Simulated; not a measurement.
# CsCaF3 (001), CaF2 faces on Ta(100): work function and capacitance

Wanted: Δφ, ε and EOT of CsCaF3 (001), CaF2 faces on Ta(100).

Main program and level: unnamed code; plane-wave DFT, PBE-D3(BJ), built-in PAW.

**1. The structure**

The cell holds 10 atoms: 10 Ta. Cell: a = 4.520 Å, b = 4.520 Å, c = 24.808 Å, α = 90.0°, β = 90.0°, γ = 90.0°. Vacuum lies along c.

**2. The bare metal**

The metal alone, strained to the film's lattice, gives the work function from which the change is counted. The dipole correction removes the false field that a one-sided slab makes across the periodic vacuum, so each face gets a flat vacuum level of its own.

input.yaml

```yaml
crystal:
  lattice:
    - [4.52, 0.0, 0.0]
    - [0.0, 4.52, 0.0]
    - [0.0, 0.0, 24.8080327284]
  atoms:
    - { symbol: Ta, position: [0.0, 0.0, 0.3627857194] }
    - { symbol: Ta, position: [0.5, 0.5, 0.3627857194] }
    - { symbol: Ta, position: [0.0, 0.5, 0.4313928597] }
    - { symbol: Ta, position: [0.5, 0.0, 0.4313928597] }
    - { symbol: Ta, position: [0.0, 0.0, 0.5] }
    - { symbol: Ta, position: [0.5, 0.5, 0.5] }
    - { symbol: Ta, position: [0.0, 0.5, 0.5686071403] }
    - { symbol: Ta, position: [0.5, 0.0, 0.5686071403] }
    - { symbol: Ta, position: [0.0, 0.0, 0.6372142806] }
    - { symbol: Ta, position: [0.5, 0.5, 0.6372142806] }
kpoints:
  mp_grid: { grid: [8, 8, 1] }
hamiltonian:
  xc: pbe
  dispersion: d3bj
scf:
  occupations: { method: fermi_dirac, width: 0.1 }
  convergence: { dr2_threshold: 1.0e-09 }
efield:
  axis: 3
  dipole_correction: true
  ramp_position: 0.97
  ramp_width: 0.06
relax:
  f_tol: 0.01
  max_steps: 90
  constraints: [{ sites: [0, 1, 2, 3] }]
output:
  write_potential: true
  write_density: true
  volumetric_format: npy
```

On the command line:

```sh
$ dft run input.yaml --threads 4 --pin off --max-ram 12288MiB --backend cpu --events-out ev --progress --plain --runs-dir out
```

Numbers of over 12 decimals in the logs are rounded to 6 here.

What it wrote:

```text
Engine: dft, aarch64-unknown-linux-gnu
Pseudopotentials: kind: paw
Pseudopotential: Ta, paw, valence charge 13, recommended cutoff 420 eV (normal), Ta.paw
Functional definition: PBE
  parameter kappa = 0.804
  parameter beta = 0.066725
  exchange = pbe_x(kappa = kappa, mu = beta*pi^2/3)
  correlation = pbe_c(beta = beta)
Crystal: 10 atoms, lattice volume = 506.838 Å³
Basis set: ecut = 420 eV, 9963 PW (Γ), exchange–correlation on 64×64×360 points (8 copies of the dense FFT grid, shifted against one another)
Bands: 78, of which v1, the nominal top of the filled ones, is band 65 counted from 1 (64 counted from 0)
Symmetry: 16 space group operations
k-points: 15 of 64
Non-local potential: Ta, projectors of the file, l = 0: 3, l = 1: 2, l = 2: 2, l = 3: 1
PAW form: soft (Blöchl's): semilocal exchange-correlation on the pseudo side does not see the compensation charge
PAW one-centre angular grid: Ta, 590 points (default); XC on 64 Gauss nodes
Initial density: superposition of atomic densities (neutral atoms: chi_scale 0, normalization atom), corrected by the library's trained network
Initial wavefunctions: pseudopotential atomic-orbital guess
Functional: x = pbe(κ = 0.804, μ = 0.219515), c = pbe(β = 0.066725)
SCF iter   1: F=—  HF=-99320.415733 eV  |F-HF|=—  |Δ(HF+E_count)|=         —  Δρ=9.31e-3  dr2=6.22e0  ethr=1.77e-3  p=-0.000 e·Å  D=-2.29e-14 V/Å  ΔV_dip=0.00 eV  dr2_dipole=2.97e-7  V_vac-E_F(+/−)=4.22/4.22 eV  ⟨swp⟩=9.6  Hψ=5640  notcnv=0
efield: sawtooth ramp at fractional position 0.9700 (set: `efield.ramp_position`, or a place that a band, a saddle search or an elastic batch's reference lends), width 0.0600; the density the first Hamiltonian is built on has a dipole p = -0.000 e·Å; the dipole correction subtracts the counter field D = -2.29e-14 V/Å, which shifts the + side's vacuum level by +0.00 eV against the − side's; the planar-averaged density in the ramp window peaks in size at 3.8e-5 e/Å³
preconditioner: auto → LDOS  [metal: Δε(μ)=0.007 eV  Ē_g=3.492 eV  σ=0.100 eV  W_gap=0.02  n_scr=96 (ndim 8)  ℏωp=11.7 eV  f_vac=0.560  D(μ)=11.01/eV (n_scr^D=70)  β→1.0]
SCF iter   2: F=—  HF=-99320.179624 eV  |F-HF|=—  |Δ(HF+E_count)|=   2.36e-1  Δρ=3.92e-3  dr2=6.98e-1  ethr=1.77e-3  p=-0.000 e·Å  D=-5.06e-6 V/Å  ΔV_dip=0.00 eV  dr2_dipole=3.11e-7  V_vac-E_F(+/−)=4.07/4.07 eV  ⟨swp⟩=3.6  Hψ=1775  notcnv=0
SCF iter   3: F=—  HF=-99320.162353 eV  |F-HF|=—  |Δ(HF+E_count)|=   1.73e-2  Δρ=7.23e-4  dr2=1.38e-2  ethr=5.37e-4  p=-0.000 e·Å  D=-4.35e-6 V/Å  ΔV_dip=0.00 eV  dr2_dipole=1.08e-8  V_vac-E_F(+/−)=4.11/4.11 eV  ⟨swp⟩=2.1  Hψ=1354  notcnv=0
SCF iter   4: F=—  HF=-99320.163451 eV  |F-HF|=—  |Δ(HF+E_count)|=   1.10e-3  Δρ=2.20e-4  dr2=7.02e-4  ethr=1.06e-5  p=-0.000 e·Å  D=-1.91e-6 V/Å  ΔV_dip=0.00 eV  dr2_dipole=1.43e-13  V_vac-E_F(+/−)=4.12/4.12 eV  ⟨swp⟩=2.0  Hψ=1518  notcnv=0
SCF iter   5: F=—  HF=-99320.163551 eV  |F-HF|=—  |Δ(HF+E_count)|=   9.97e-5  Δρ=6.41e-5  dr2=7.85e-5  ethr=5.40e-7  p=-0.000 e·Å  D=-5.32e-7 V/Å  ΔV_dip=0.00 eV  dr2_dipole=1.12e-11  V_vac-E_F(+/−)=4.13/4.13 eV  ⟨swp⟩=2.3  Hψ=1597  notcnv=0
SCF iter   6: F=—  HF=-99320.163673 eV  |F-HF|=—  |Δ(HF+E_count)|=   1.22e-4  Δρ=1.41e-5  dr2=4.01e-6  ethr=6.04e-8  p=-0.000 e·Å  D=-4.87e-8 V/Å  ΔV_dip=0.00 eV  dr2_dipole=1.00e-11  V_vac-E_F(+/−)=4.13/4.13 eV  ⟨swp⟩=2.1  Hψ=1659  notcnv=0
SCF iter   7: F=—  HF=-99320.163928 eV  |F-HF|=—  |Δ(HF+E_count)|=   2.56e-4  Δρ=5.15e-6  dr2=6.85e-7  ethr=3.09e-9  p=-0.000 e·Å  D=-1.82e-8 V/Å  ΔV_dip=0.00 eV  dr2_dipole=6.31e-13  V_vac-E_F(+/−)=4.13/4.13 eV  ⟨swp⟩=2.8  Hψ=2243  notcnv=0
SCF iter   8: F=—  HF=-99320.163928 eV  |F-HF|=—  |Δ(HF+E_count)|=   8.07e-8  Δρ=1.74e-6  dr2=4.06e-8  ethr=5.27e-10  p=0.000 e·Å  D=1.23e-8 V/Å  ΔV_dip=-0.00 eV  dr2_dipole=3.26e-14  V_vac-E_F(+/−)=4.13/4.13 eV  ⟨swp⟩=2.3  Hψ=1999  notcnv=0
SCF iter   9: F=—  HF=-99320.163928 eV  |F-HF|=—  |Δ(HF+E_count)|=   2.24e-8  Δρ=3.79e-7  dr2=2.14e-9  ethr=3.12e-11  p=0.000 e·Å  D=7.00e-9 V/Å  ΔV_dip=-0.00 eV  dr2_dipole=4.61e-15  V_vac-E_F(+/−)=4.13/4.13 eV  ⟨swp⟩=2.7  Hψ=2187  notcnv=0
SCF iter  10: F=-99320.163928 eV  HF=-99320.163928 eV  |F-HF|=5.82e-11  |Δ(HF+E_count)|=   2.12e-9  Δρ=1.08e-7  dr2=2.67e-10  ethr=1.00e-12  p=0.000 e·Å  D=1.09e-9 V/Å  ΔV_dip=-0.00 eV  dr2_dipole=3.41e-15  V_vac-E_F(+/−)=4.14/4.14 eV  ⟨swp⟩=10.1  Hψ=7876  notcnv=0
SCF 1 converged in 10 iterations: F = -99320.163928 eV  dr2 = 2.67e-10
  greatest PAW one-centre occupation: 1.000 electrons in one spin orbital (limit 2), on the Ta atom at site 5 (counted from 0), in its partial waves of l = 0
relax step   1: F+E_penalty+E_count = -99320.16392837 eV  Δ(F+E_penalty+E_count) = +0.000e0 eV  max|allowed force component| = 8.175e-1 eV/Å  Δτ_max = 0.0000 Å  (10 SCF iters, accepted)
Initial density: handed on by an earlier stage of this run
Initial wavefunctions: those handed on with the density
SCF iter   1: F=—  HF=-99320.656116 eV  |F-HF|=—  |Δ(HF+E_count)|=         —  Δρ=1.52e-2  dr2=1.53e1  ethr=3.10e-3  p=-0.000 e·Å  D=-9.84e-7 V/Å  ΔV_dip=0.00 eV  dr2_dipole=2.96e0  V_vac-E_F(+/−)=4.20/4.20 eV  ⟨swp⟩=6.9  Hψ=3016  notcnv=0
efield: sawtooth ramp at fractional position 0.9700 (set: `efield.ramp_position`, or a place that a band, a saddle search or an elastic batch's reference lends), width 0.0600; the density the first Hamiltonian is built on has a dipole p = -0.000 e·Å; the dipole correction subtracts the counter field D = -9.84e-7 V/Å, which shifts the + side's vacuum level by +0.00 eV against the − side's; the planar-averaged density in the ramp window peaks in size at 4.9e-6 e/Å³
preconditioner: auto → LDOS  [metal: Δε(μ)=0.013 eV  Ē_g=3.473 eV  σ=0.100 eV  W_gap=0.03  n_scr=96 (ndim 8)  ℏωp=11.7 eV  f_vac=0.559  D(μ)=12.87/eV (n_scr^D=96)  β→1.0]
SCF iter   2: F=—  HF=-99320.135619 eV  |F-HF|=—  |Δ(HF+E_count)|=   5.20e-1  Δρ=5.18e-3  dr2=1.07e0  ethr=3.10e-3  p=0.028 e·Å  D=1.01e-2 V/Å  ΔV_dip=-0.25 eV  dr2_dipole=4.08e-1  V_vac-E_F(+/−)=3.97/4.22 eV  ⟨swp⟩=3.2  Hψ=1877  notcnv=0
SCF iter   3: F=—  HF=-99320.123406 eV  |F-HF|=—  |Δ(HF+E_count)|=   1.22e-2  Δρ=3.10e-3  dr2=2.00e-1  ethr=8.25e-4  p=0.015 e·Å  D=5.28e-3 V/Å  ΔV_dip=-0.13 eV  dr2_dipole=3.33e-4  V_vac-E_F(+/−)=4.02/4.15 eV  ⟨swp⟩=3.1  Hψ=2055  notcnv=0
SCF iter   4: F=—  HF=-99320.093002 eV  |F-HF|=—  |Δ(HF+E_count)|=   3.04e-2  Δρ=5.81e-4  dr2=7.89e-3  ethr=1.54e-4  p=0.023 e·Å  D=8.19e-3 V/Å  ΔV_dip=-0.20 eV  dr2_dipole=1.66e-3  V_vac-E_F(+/−)=3.94/4.14 eV  ⟨swp⟩=2.1  Hψ=2052  notcnv=0
[...]
SCF iter   8: F=—  HF=-99320.258988 eV  |F-HF|=—  |Δ(HF+E_count)|=   2.68e-8  Δρ=3.73e-6  dr2=1.54e-7  ethr=1.77e-9  p=0.013 e·Å  D=4.52e-3 V/Å  ΔV_dip=-0.11 eV  dr2_dipole=1.03e-8  V_vac-E_F(+/−)=4.02/4.14 eV  ⟨swp⟩=2.1  Hψ=1619  notcnv=0
SCF iter   9: F=—  HF=-99320.258988 eV  |F-HF|=—  |Δ(HF+E_count)|=   6.77e-8  Δρ=1.21e-6  dr2=1.82e-8  ethr=1.19e-10  p=0.013 e·Å  D=4.50e-3 V/Å  ΔV_dip=-0.11 eV  dr2_dipole=1.03e-9  V_vac-E_F(+/−)=4.02/4.14 eV  ⟨swp⟩=2.8  Hψ=2624  notcnv=0
SCF iter  10: F=-99320.258988 eV  HF=-99320.258988 eV  |F-HF|=1.78e-9  |Δ(HF+E_count)|=   1.40e-9  Δρ=3.06e-7  dr2=9.02e-10  ethr=1.00e-12  p=0.013 e·Å  D=4.50e-3 V/Å  ΔV_dip=-0.11 eV  dr2_dipole=8.42e-12  V_vac-E_F(+/−)=4.02/4.14 eV  ⟨swp⟩=7.9  Hψ=9372  notcnv=0
SCF 3 converged in 10 iterations: F = -99320.258988 eV  dr2 = 9.02e-10
relax step   3: F+E_penalty+E_count = -99320.25898833 eV  Δ(F+E_penalty+E_count) = -9.506e-2 eV  max|allowed force component| = 6.161e-2 eV/Å  Δτ_max = 0.0793 Å  (10 SCF iters, accepted)
[...]
relax step   4: F+E_penalty+E_count = -99320.25965128 eV  Δ(F+E_penalty+E_count) = -6.630e-4 eV  max|allowed force component| = 1.762e-2 eV/Å  Δτ_max = 0.0099 Å  (8 SCF iters, accepted)
SCF iter   1: F=—  HF=-99320.259374 eV  |F-HF|=—  |Δ(HF+E_count)|=         —  Δρ=1.70e-4  dr2=8.87e-4  ethr=9.73e-6  p=0.014 e·Å  D=5.12e-3 V/Å  ΔV_dip=-0.13 eV  dr2_dipole=2.70e-6  V_vac-E_F(+/−)=4.01/4.14 eV  ⟨swp⟩=1.5  Hψ=1492  notcnv=0
efield: sawtooth ramp at fractional position 0.9700 (set: `efield.ramp_position`, or a place that a band, a saddle search or an elastic batch's reference lends), width 0.0600; the density the first Hamiltonian is built on has a dipole p = 0.014 e·Å; the dipole correction subtracts the counter field D = 5.12e-3 V/Å, which shifts the + side's vacuum level by -0.13 eV against the − side's; the planar-averaged density in the ramp window peaks in size at 3.5e-6 e/Å³
preconditioner: auto → LDOS  [metal: Δε(μ)=0.016 eV  Ē_g=3.443 eV  σ=0.100 eV  W_gap=0.04  n_scr=96 (ndim 8)  ℏωp=11.7 eV  f_vac=0.560  D(μ)=11.73/eV (n_scr^D=80)  β→1.0]
SCF iter   2: F=—  HF=-99320.259326 eV  |F-HF|=—  |Δ(HF+E_count)|=   4.82e-5  Δρ=7.81e-5  dr2=1.65e-4  ethr=6.82e-7  p=0.014 e·Å  D=4.90e-3 V/Å  ΔV_dip=-0.12 eV  dr2_dipole=5.51e-5  V_vac-E_F(+/−)=4.02/4.14 eV  ⟨swp⟩=2.0  Hψ=1628  notcnv=0
SCF iter   3: F=—  HF=-99320.259314 eV  |F-HF|=—  |Δ(HF+E_count)|=   1.22e-5  Δρ=2.62e-5  dr2=2.01e-5  ethr=1.27e-7  p=0.014 e·Å  D=5.01e-3 V/Å  ΔV_dip=-0.12 eV  dr2_dipole=8.77e-9  V_vac-E_F(+/−)=4.01/4.14 eV  ⟨swp⟩=2.0  Hψ=1821  notcnv=0
SCF iter   4: F=—  HF=-99320.259451 eV  |F-HF|=—  |Δ(HF+E_count)|=   1.38e-4  Δρ=5.52e-6  dr2=6.87e-7  ethr=1.55e-8  p=0.014 e·Å  D=5.00e-3 V/Å  ΔV_dip=-0.12 eV  dr2_dipole=2.18e-7  V_vac-E_F(+/−)=4.01/4.14 eV  ⟨swp⟩=2.1  Hψ=1793  notcnv=0
SCF iter   5: F=—  HF=-99320.259704 eV  |F-HF|=—  |Δ(HF+E_count)|=   2.53e-4  Δρ=1.48e-6  dr2=6.00e-8  ethr=5.28e-10  p=0.014 e·Å  D=4.99e-3 V/Å  ΔV_dip=-0.12 eV  dr2_dipole=2.09e-8  V_vac-E_F(+/−)=4.01/4.14 eV  ⟨swp⟩=2.0  Hψ=1773  notcnv=0
SCF iter   6: F=—  HF=-99320.259704 eV  |F-HF|=—  |Δ(HF+E_count)|=   2.95e-8  Δρ=3.38e-7  dr2=2.53e-9  ethr=4.61e-11  p=0.014 e·Å  D=4.99e-3 V/Å  ΔV_dip=-0.12 eV  dr2_dipole=6.35e-10  V_vac-E_F(+/−)=4.01/4.14 eV  ⟨swp⟩=2.1  Hψ=1558  notcnv=0
SCF iter   7: F=-99320.259704 eV  HF=-99320.259704 eV  |F-HF|=2.18e-10  |Δ(HF+E_count)|=   1.53e-9  Δρ=1.03e-7  dr2=2.09e-10  ethr=1.00e-12  p=0.014 e·Å  D=4.99e-3 V/Å  ΔV_dip=-0.12 eV  dr2_dipole=7.34e-11  V_vac-E_F(+/−)=4.01/4.14 eV  ⟨swp⟩=9.5  Hψ=7967  notcnv=0
SCF 5 converged in 7 iterations: F = -99320.259704 eV  dr2 = 2.09e-10
relax step   5: F+E_penalty+E_count = -99320.25970404 eV  Δ(F+E_penalty+E_count) = -5.276e-5 eV  max|allowed force component| = 3.082e-4 eV/Å  Δτ_max = 0.0025 Å  (7 SCF iters, accepted)
NSCF: frozen V_eff on 15 k-points
the search or the solves at the SCF's close seem to have found levels that the self-consistency loop had missed (the run counts 2). By its estimate they hold under 1e-12 electrons; where the run keeps them, the occupations were computed again with them
WARN: The output density's exchange-correlation potential varies sharply where the density is thin. Do not read a vacuum level from v_tot or v_xc, or from such a field of the output density. On a cell that repeats whose density bears no net charge and no dipole along the vacuum's axis use v_es (v_loc + v_h of the components); under efield.dipole_correction with no amplitude use v_es + v_field, which holds any externa [...]
SCF converged after 7 iterations
Free energy (F): -99320.259704 eV
Harris-Foulkes:  -99320.259704 eV  (|F-HF|=2.18e-10)
Internal energy: -99319.872309 eV  (E = F + TS)
E sigma→0 (E₀):  -99320.066007 eV
Entropy (-TS):   -0.387395 eV (-38.740 meV/atom)
Fermi energy:    4.275407 eV
Dipole field:    D = 0.005001 V/Å  (p = 0.014008 e·Å, saw-weighted, corrected)
Work function:   Φ+ = 4.0133 eV   Φ− = 4.1373 eV
Levels:          The Fermi level and band energies are counted from a zero that moves with the ramp; work functions are not
--- Per-component energies (eV) ---
  E_band       = -2950.075790
  E_kinetic    = 3652.151313
  E_local      = -140886.456652  (includes V_loc(G=0)·N_el)
  E_nonlocal   = 150.729857
  E_hartree    = 68646.328324
  E_xc         = -2177.486526
  E_vxc        = -2030.861274  (∫ρ·V_xc dr)
  E_paw        = -83965.898055  (= ΣΔE_a)
  E_vpaw       = -1128.298417  (= ΣTr[D̂ρ^β])
  E_aug_tail   = 0.001440  (compensation charges beyond the density's cutoff)
  E_efield     = 0.000035  (sawtooth field / dipole correction)
  E_vefield    = 0.003304  (∫n·V_field dr)
  E_ewald      = 55265.483323
  E_disp       = -4.725368  (pairwise vdW)
  E_smearing   = -0.387395  (= −TS)
  E_closure    = -0.000000  (closes the sum)
  Σ components = -99320.259704   (vs F -99320.259704, Δ=0.00e0)
--- Forces (eV/Å), atoms counted from 1 ---
  atom   1  Ta     0.00000000    -0.00000000     0.82024143
  atom   2  Ta     0.00000000     0.00000000     0.82024143
  atom   3  Ta     0.00000000     0.00000000    -0.82050350
  atom   4  Ta     0.00000000    -0.00000000    -0.82050350
  atom   5  Ta    -0.00000000     0.00000000    -0.00023757
  atom   6  Ta     0.00000000    -0.00000000    -0.00023757
  atom   7  Ta    -0.00000000     0.00000000     0.00030824
  atom   8  Ta    -0.00000000     0.00000000     0.00030824
  atom   9  Ta     0.00000000     0.00000000     0.00018477
  atom  10  Ta     0.00000000     0.00000000     0.00018477
  max |Σ_I F_I| component: 1.33e-5 eV/Å
--- Band table (eV; the first three rows and the last of 15) ---
  k-point 0: bands = [... 61 lower, 4.5094, 4.5094, 4.5995, 4.5995, 4.8402, 4.8851, 4.8851, 5.4691, ... 9 higher]
  k-point 1: bands = [... 61 lower, 4.1533, 4.2549, 4.3645, 4.6140, 4.7612, 4.7954, 4.9213, 5.2947, ... 9 higher]
  k-point 2: bands = [... 61 lower, 3.7602, 3.9134, 3.9328, 4.4317, 4.5397, 4.6804, 4.8200, 5.0755, ... 9 higher]
  k-point 14: bands = [... 61 lower, 3.7689, 3.9897, 3.9897, 4.0766, 4.0766, 4.6476, 4.6476, 4.8244, ... 9 higher]
--- Relaxed structure (5 steps of the walk, 4 accepted, 0 SCFs on fresh bases) ---
  F+E_penalty+E_count = -99320.25970404 eV   max|allowed force component| = 3.082e-4 eV/Å
  atoms:
    - { symbol: Ta, position: [0.0, 0.0, 0.3627857194] }
    - { symbol: Ta, position: [0.5, 0.5, 0.3627857194] }
    - { symbol: Ta, position: [0.0, 0.5, 0.4313928597] }
    - { symbol: Ta, position: [0.5, 0.0, 0.4313928597] }
    - { symbol: Ta, position: [0, 0, 0.500862] }
    - { symbol: Ta, position: [0.5, 0.5, 0.500862] }
    - { symbol: Ta, position: [0, 0.5, 0.570238] }
    - { symbol: Ta, position: [0.5, 0, 0.570238] }
    - { symbol: Ta, position: [0, 0, 0.633720] }
    - { symbol: Ta, position: [0.5, 0.5, 0.633720] }
```

Wall time 81 s (4 threads of Arm Neoverse V1, shared host); peak memory 1.2 GiB.

The steps of the relaxation:

| step | energy less that of the first step (eV) | largest force component (eV/Å) |
| --- | --- | --- |
| 1 | 0.0000 | 0.8175 |
| 2 | 0.0714 | 1.4340 |
| 3 | -0.0951 | 0.0616 |
| 4 | -0.0957 | 0.0176 |
| 5 | -0.0958 | 0.0003 |

Relaxation step 2 was tried and not accepted.

Forces are held to the 16 operations that the run works with; a distortion that breaks them can't arise in this run.

The atoms that moved most (Å):

```
atom     dx     dy      dz  length
Ta10  0.000  0.000  -0.087   0.087
 Ta9  0.000  0.000  -0.087   0.087
 Ta7  0.000  0.000   0.040   0.040
 Ta8  0.000  0.000   0.040   0.040
 Ta5  0.000  0.000   0.021   0.021
 Ta6  0.000  0.000   0.021   0.021
```

This step gave:

| Property | Result |
| --- | --- |
| energy at zero smearing | -99320.0660 eV |
| work function, upper face | 4.013 eV |
| work function, lower face | 4.137 eV |
| dipole along the normal | 0.01401 e·Å |
| step between the vacuum levels | -0.1241 eV |

Running mean over 1.702 and then 4.52 Å of the planar mean; the ramp of the sawtooth is left out. Table of electron's electrostatic potential energy less the Fermi level by z:

```
z (Å)  electron's electrostatic potential energy less the Fermi level (eV)
  3.5                                                                 4.13
  4.0                                                                 4.11
  4.5                                                                 4.07
  5.0                                                                 3.94
  5.5                                                                 3.58
  6.0                                                                 2.77
  6.5                                                                 1.44
  7.0                                                               -0.160
  7.5                                                                -1.82
  8.0                                                                -3.46
  8.5                                                                -5.08
  9.0                                                                -6.67
  9.5                                                                -8.16
 10.0                                                                -9.44
 10.5                                                                -10.3
 11.0                                                                -10.6
 11.5                                                                -10.6
 12.0                                                                -10.6
 12.5                                                                -10.7
 13.0                                                                -10.8
 13.5                                                                -10.9
 14.0                                                                -10.8
 14.5                                                                -10.2
 15.0                                                                -9.10
 15.5                                                                -7.68
 16.0                                                                -6.14
 16.5                                                                -4.52
 17.0                                                                -2.81
 17.5                                                                -1.05
 18.0                                                                0.657
 18.5                                                                 2.15
 19.0                                                                 3.19
 19.5                                                                 3.71
 20.0                                                                 3.90
 20.5                                                                 3.97
 21.0                                                                 4.00
 21.5                                                                 4.01
```

The relaxation took 5 steps and lowered the energy by 0.096 eV; the largest force on the free atoms ends at 3.1e-4 eV/Å.

The work function of the upper face is 4.01 eV.

(Part 1 of 5 ends here.)

[Logs are printed without paths, hosts, clocks, repeated set-up lines and the standing remarks that a program may print on its own settings, such as how far it seeks lower states.]

[Hosts, paths, dates, database ids (printed as entryN), source tags and the programs' standing remarks are cut or masked in the printed files.]

[Maps of the electrostatic potential energy from the program leave out the sawtooth potential of an applied field or a dipole correction, so their vacuum need not be flat; planar profiles and work functions include it.]
